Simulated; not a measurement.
# A ladder of settings on glassy nearly rigid 77ZrO2-23SiO2 (mol %) at 1800 K (90 atoms), part 3 of 3

One fixed geometry of glassy nearly rigid 77ZrO2-23SiO2 (mol %) at 1800 K (90 atoms) is solved on a ladder of settings. A setting counts as converged where the r.m.s. difference of forces stays under 1 % of the r.m.s. force.

Kohn-Sham DFT, PBE, PAW (set soft_2), plane waves.

The cell: 23 Zr, 7 Si and 60 O. The network of bonds at the start is that of the classical potential that made the cell. Only the Γ point is sampled in the main run, in a cell whose shortest periodic width is 11 Å.

So far. Step 8 (Accuracy low): Forces differ from the reference by 0.001 meV/Å r.m.s., 0 % of their size. The change had no effect here: energy, forces and cycles are those of the reference. Step 9 (A changed input): The fault in the input: a negative U (hamiltonian.hubbard = {"sites": [{"species": "Zr", "l": "d", "u_eff": -5.0}]}). The fix is to take out hamiltonian.hubbard.

## (11) What the reference run shows

The comparisons rest on this run, so its electronic structure is set out here.

Neighbours are counted within 2.82 Å (O-Zr), 2.16 Å (O-Si).

Length of the force by element and coordination:

```csv
element,coordination,atoms,mean length of the force (eV/Å),spread,least,most
O,all,60,2.16,1.66,0.315,7.36
O,2,15,2.80,1.75,0.356,6.86
O,3,41,1.94,1.65,0.315,7.36
O,4,4,2.11,0.389,1.70,2.74
Si,all,7,6.49,2.16,3.09,10.1
Zr,all,23,2.76,0.847,1.03,4.47
Zr,5,2,3.82,0.649,3.17,4.47
Zr,6,17,2.79,0.734,1.03,4.39
Zr,7,3,2.29,0.835,1.22,3.25
Zr,8,1,1.53,0,1.53,1.53
```

Löwdin charges by element and coordination (they lack the spilled electrons, 0.045 e an atom on average):

```csv
element,coordination,atoms,mean charge (e),spread,least,most
O,all,60,-0.699,0.0533,-0.789,-0.607
O,2,15,-0.709,0.0621,-0.787,-0.616
O,3,41,-0.696,0.0493,-0.789,-0.607
O,4,4,-0.698,0.0532,-0.769,-0.642
Si,all,7,1.67,0.0301,1.60,1.71
Zr,all,23,1.49,0.0536,1.37,1.58
Zr,5,2,1.51,0.0251,1.49,1.54
Zr,6,17,1.49,0.0607,1.37,1.58
Zr,7,3,1.50,0.006,1.50,1.51
Zr,8,1,1.51,0,1.51,1.51
```

States in the cell by windows of 1 eV, zero at the Fermi level; the larger projections on atomic orbitals stand beside the total:

```csv
from (eV),to (eV),total,O p,Zr d
-10,-9,3.6,2.4,0.2
-9,-8,8.4,5.5,0.6
-8,-7,13.4,9.7,1.5
-7,-6,40.3,29.2,6.4
-6,-5,62.2,46.7,11.5
-5,-4,73.5,59.6,10.0
-4,-3,72.9,63.1,6.6
-3,-2,63.2,57.3,3.9
-2,-1,22.5,20.9,1.1
-1,1,0.0,0.0,0.0
1,2,29.6,3.4,24.3
2,3,55.6,7.1,44.1
3,4,51.2,8.4,36.7
```

The curve was stored every 0.100 eV, coarse against its broadening of 0.08 eV, so these counts are rough.

Between -26 and -10 eV lie 120 more states.

The stored curve holds about 480 of the 664 electrons; the rest, give or take the few that broadening carries across the Fermi level, lie in deeper levels below its range.

The levels nearest the highest filled one (over half full), pooled over k-points and spins:

```csv
level less the highest filled one (eV),occupation
-0.401,2
-0.338,2
-0.290,2
-0.144,2
-0.0308,2
0,2
2.67,0
2.71,0
2.77,0
2.81,0
2.90,0
2.92,0
```

Electrostatic potential energy in the bc plane at fractional x = 0.129, with atoms of Zr and Si and O within 0.2 Å of it. With pseudopotentials it is smooth inside the atoms' cores, unlike the true potential.

Ten even steps from '0' (-41 eV) to '9' (14 eV), each cell a mean:
```
999999999999999999999999999999
999999999999999999999999999999
889755899999756999999999999888
778301599998201799999999999877
678412799998412799999999998877
789988999999878999866899998887
889999999999999999844799999887
488999999999999999877899999831
266789999999999999888889999831
311379999999999999888899999975
100168999999988999999999999986
300379999999999999999999999997
556789999888999999999999889997
037999998888899999999988778872
038999998888899999999875446861
578888987888999999999863004787
864346887899999999999864125789
730003789999999888899987667888
720002789999998766788998887336
741004799999987521368999995104
876566569999987300157899997447
998883026999998521368899999999
999994137999998876788999999999
999998789999999988889999999999
```
Columns run along b (10.7 Å; values clipped at the 3rd and 97th percentile), rows up along c (10.7 Å). Atoms in or near the plane, at fractional coordinates: Zr at (0.11, 0.23), Si at (0.06, 0.55), O at (0.44, 0.83), O at (0.21, 0.08), O at (0.93, 0.18), O at (0.00, 0.41), O at (0.15, 0.83).

Valence density in the bc plane at fractional x = 0.129, with atoms of Zr and Si and O within 0.2 Å of it. It is the smooth field of the valence electrons, not physical close to the nuclei.

Values in e/Å³, 13 rows by 16 columns, each cell a mean:
```
0.1 0.1 0.2 0.2 0.1 0.0 0.1 0.2 0.1 0.0 0.0 0.0 0.0 0.1 0.3 0.2
0.2 0.9 3.3 1.2 0.1 0.1 1.6 3.2 0.5 0.1 0.0 0.0 0.0 0.2 0.4 0.3
0.3 1.1 4.0 1.4 0.1 0.1 2.0 3.8 0.6 0.2 0.5 0.3 0.1 0.1 0.1 0.3
0.6 0.2 0.2 0.1 0.0 0.0 0.1 0.2 0.1 0.4 1.8 0.9 0.1 0.1 0.3 1.2
1.9 0.3 0.1 0.1 0.0 0.0 0.1 0.1 0.1 0.2 0.4 0.3 0.1 0.1 0.7 3.8
0.5 0.2 0.4 0.2 0.1 0.0 0.2 0.7 0.3 0.1 0.0 0.0 0.0 0.0 0.1 0.6
0.9 0.4 0.2 0.1 0.1 0.1 0.2 0.4 0.2 0.0 0.0 0.0 0.0 0.0 0.1 0.5
4.8 0.7 0.1 0.1 0.3 0.2 0.1 0.0 0.0 0.0 0.0 0.1 0.3 0.5 0.4 3.1
1.4 0.6 0.3 0.4 1.0 0.5 0.1 0.0 0.0 0.0 0.1 0.3 1.4 2.2 0.6 0.9
0.9 3.1 2.8 0.5 0.4 0.2 0.0 0.0 0.1 0.2 0.2 0.2 0.5 0.8 0.8 0.7
1.0 2.7 2.4 0.6 0.2 0.0 0.0 0.1 1.2 1.9 0.5 0.1 0.1 0.4 3.7 3.5
0.2 0.2 1.2 4.2 1.4 0.1 0.0 0.1 1.4 2.2 0.5 0.0 0.0 0.1 0.8 0.8
0.0 0.1 0.6 2.3 0.9 0.1 0.0 0.1 0.2 0.2 0.1 0.0 0.0 0.0 0.1 0.1
```
Columns run along b (10.7 Å), rows up along c (10.7 Å). Atoms in or near the plane, at fractional coordinates: Zr at (0.11, 0.23), Si at (0.06, 0.55), O at (0.44, 0.83), O at (0.21, 0.08), O at (0.93, 0.18), O at (0.00, 0.41), O at (0.15, 0.83).

Mean Löwdin charges: O -0.70, Si +1.67, Zr +1.49 e (they miss 0.61 % of the electrons, so they add up to more than the cell's charge). The largest share in the top eV of filled states is O p (93 % of the projected weight), and in the lowest eV of empty states Zr d (83 % of the projected weight).

## (12) Structure statistics

These statistics describe the geometry on which the runs were made.

Density 4.39 g/cm³, 13.67 Å³ an atom.

g(r), total and by pair (bins of 0.2 Å):

```csv
r (Å),total,O-O,O-Zr,O-Si,Zr-Zr,Zr-Si,Si-Si
1.40,0.11,0.00,0.00,1.07,0.00,0.00,0.00
1.60,0.81,0.00,0.00,7.85,0.00,0.00,0.00
1.80,0.38,0.00,0.10,3.32,0.00,0.00,0.00
2.00,1.38,0.00,4.06,0.00,0.00,0.00,0.00
2.20,1.61,0.00,4.72,0.00,0.00,0.00,0.00
2.40,0.73,0.68,1.26,0.00,0.00,0.00,0.00
2.60,0.81,1.61,0.26,0.00,0.00,0.00,0.00
2.80,1.13,2.31,0.27,0.14,0.00,0.00,0.00
3.00,1.10,2.06,0.23,0.26,0.62,0.67,2.33
3.20,0.89,1.38,0.24,0.34,0.91,2.08,1.98
3.40,0.90,0.92,0.37,1.40,1.77,2.59,0.00
3.60,0.96,0.84,0.58,0.99,2.89,2.40,0.00
3.80,0.91,0.64,0.77,1.84,1.79,1.52,0.00
4.00,0.99,0.70,1.08,1.37,2.20,0.58,0.00
4.20,1.14,0.79,1.58,1.46,1.05,0.17,3.39
4.40,1.02,0.72,1.52,1.27,0.38,0.47,1.07
4.60,1.07,0.86,1.48,0.89,0.53,1.30,1.83
4.80,1.00,0.97,1.23,0.56,0.88,0.66,1.79
5.00,1.03,1.06,1.16,0.75,0.52,1.23,0.00
5.20,1.12,1.32,1.05,0.90,0.55,1.02,1.46
```

Bonds by pair of elements; cutoffs follow the first minimum of g(r), held within bounds set by covalent radii, and pairs that aren't listed don't count as bonded:

```csv
pair A-B,cutoff (Å),bonds,mean length (Å),spread (Å),shortest (Å),B about A,A about B
O-Zr,2.82,141,2.19,0.181,1.89,2.35,6.13
O-Si,2.16,28,1.64,0.107,1.48,0.467,4
```

How many atoms have how many bonded neighbours:

```csv
element,mean,2,3,4,5,6,7,8
O,2.82,15,41,4,0,0,0,0
Si,4,0,0,7,0,0,0,0
Zr,6.13,0,0,0,2,17,3,1
```

Bond angles, per cent of each kind in bins of 5°:

```csv
angle (°),O-Zr-O,Zr-O-Zr,Si-O-Zr,O-Si-O
55–60,0.5,0.0,0.0,0.0
60–65,2.5,0.0,0.0,0.0
65–70,4.6,0.0,0.0,0.0
70–75,6.6,0.0,0.0,0.0
75–80,10.1,1.7,0.0,0.0
80–85,11.7,1.7,0.0,0.0
85–90,9.6,5.1,7.0,4.8
90–95,6.6,5.1,0.0,2.4
95–100,7.1,12.0,7.0,9.5
100–105,6.0,10.3,4.7,23.8
105–110,2.7,13.7,2.3,26.2
110–115,3.8,4.3,11.6,7.1
115–120,3.8,12.0,0.0,7.1
120–125,1.4,5.1,4.7,4.8
125–130,1.6,6.0,11.6,9.5
130–135,2.5,6.0,9.3,4.8
135–140,1.6,3.4,4.7,0.0
140–145,2.2,5.1,7.0,0.0
145–150,2.2,6.0,11.6,0.0
150–155,2.5,1.7,2.3,0.0
155–160,2.7,0.0,9.3,0.0
160–165,3.5,0.0,4.7,0.0
165–170,2.5,0.0,2.3,0.0
170–175,0.8,0.9,0.0,0.0
175–180,0.8,0.0,0.0,0.0
```

Bond angles (no mean is given where the spread exceeds 20°):

```csv
angle,count,mean (°),spread (°)
O-Zr-O,366,-,-
Zr-O-Zr,117,114,19.2
Si-O-Zr,43,-,-
O-Si-O,42,109,11.1
Si-O-Si,2,-,-
```

Bond length by coordination (bonds to H left out):

```csv
element,coordination,atoms,mean bond length (Å)
O,2,15,1.93
O,3,41,2.13
O,4,4,2.25
Zr,5,2,2.08
Zr,6,17,2.18
Zr,7,3,2.26
Zr,8,1,2.36
```

For some of the pairs, g(r) has its first main peak near 2.9 Å (O-O), 2.1 Å (O-Zr), 1.6 Å (O-Si), 3.6 Å (Zr-Zr) and 3.5 Å (Zr-Si). With the cutoffs above, 68 % of O atoms have 3, all Si atoms have 4 and 74 % of Zr atoms have 6 bonded neighbours.

Local excerpt of 9 atoms (numbers count through the whole input) about Zr6, which has 8 bonded neighbours where the commonest count for Zr is 6; x, y, z are measured from there.

```csv
atom,x,y,z,distance (Å),bonds,Löwdin charge (e),Fx,Fy,Fz (eV/Å)
Zr6,0.00,0.00,0.00,0.00,8,1.51,-0.02,-0.50,-1.45
O31,1.19,0.90,1.28,1.96,3,-0.62,-0.01,0.34,0.92
O43,0.17,0.72,-1.96,2.10,4,-0.64,-1.65,-0.04,0.41
O39,-2.03,-0.41,-0.47,2.12,3,-0.67,-0.15,0.62,-0.15
O50,-1.31,1.48,0.94,2.19,3,-0.68,1.23,0.46,1.76
O88,-0.77,-1.17,1.87,2.34,3,-0.73,-2.17,3.03,-2.22
O60,0.97,-1.68,-1.87,2.69,3,-0.79,-0.28,-0.49,0.75
O62,1.51,-1.97,1.12,2.73,3,-0.68,-3.51,1.55,2.09
O82,2.51,0.79,-0.92,2.78,3,-0.66,1.26,-0.53,0.79
```

The column of bonds counts only the pairs O-Zr within 2.82 Å, O-Si within 2.16 Å; other neighbours, such as metal atoms beside each other in a compound, aren't counted, and periodic images can show an atom twice.

## (13) Outcome

```json
{
  "free energy per atom": "-1498.2148 eV/atom",
  "pressure": "-1.812 GPa",
  "r.m.s. force component": "1.891 eV/Å",
  "gap (highest filled to lowest empty level)": "2.666 eV",
  "wall time of the 8 DFT runs": "2.1 min"
}
```

What this shows: Tightening the reference moves its forces by 0.082 % with a cutoff of 500 eV and 0.69 % with the k-mesh 2×2×2, within the tolerance. Accuracy low had no effect here: forces stay within 0.002 meV/Å and the energy within 0.002 meV/atom. Among the changes of functional, dispersion, potentials or spin set against this reference, functional r2SCAN (500 eV) moves the forces most, by 126 meV/Å r.m.s. (6.7 %).

The highest filled and lowest empty levels differ by 2.67 eV (at Γ alone); a semilocal functional tends to put such gaps too low. In a disordered cell it changes from sample to sample, and tail or defect levels can set it. With the cutoffs above, 68 % of O atoms have 3, all Si atoms have 4 and 74 % of Zr atoms have 6 bonded neighbours.

**Limits.** The force components of 1.9 eV/Å r.m.s. reflect the temperature of the frame as well as the gap between the generating potential and DFT. The pressure of -1.8 GPa is that of one thermal frame, in which the classical model's bond lengths enter as well as the volume, without the kinetic term.

Wall times in the study that this comes from, which may hold more runs than are used here (Zr23Si7O60, 90 atoms), all on 4 threads of AMD EPYC 9R45 (Zen 5), shared host:

| run | level | k-mesh | cutoff | wall time |
| --- | --- | --- | --- | --- |
| SCF and DOS | PBE | 1×1×1 | 420 eV | 8.1 s |
| SCF and DOS | PBE | 1×1×1 | 500 eV | 9.6 s |
| SCF and DOS | PBEsol | 1×1×1 | 420 eV | 8.1 s |
| SCF and DOS | r2SCAN | 1×1×1 | 500 eV | 17 s |
| SCF and DOS | revPBE | 1×1×1 | 420 eV | 7 s |
| SCF and DOS | PBE | 2×2×2 | 420 eV | 62 s |
| SCF and DOS (altered settings) | PBE | 1×1×1 | 420 eV | 6.8 s |
| SCF (altered settings) | PBE+U | 1×1×1 | 420 eV | 7.7 s |

[Logs are printed without paths, hosts, clocks, repeated set-up lines and the standing remarks that a program may print on its own settings, such as how far it seeks lower states.]

[Hosts, paths, dates, database ids (printed as entryN), source tags and the programs' standing remarks are cut or masked in the printed files.]
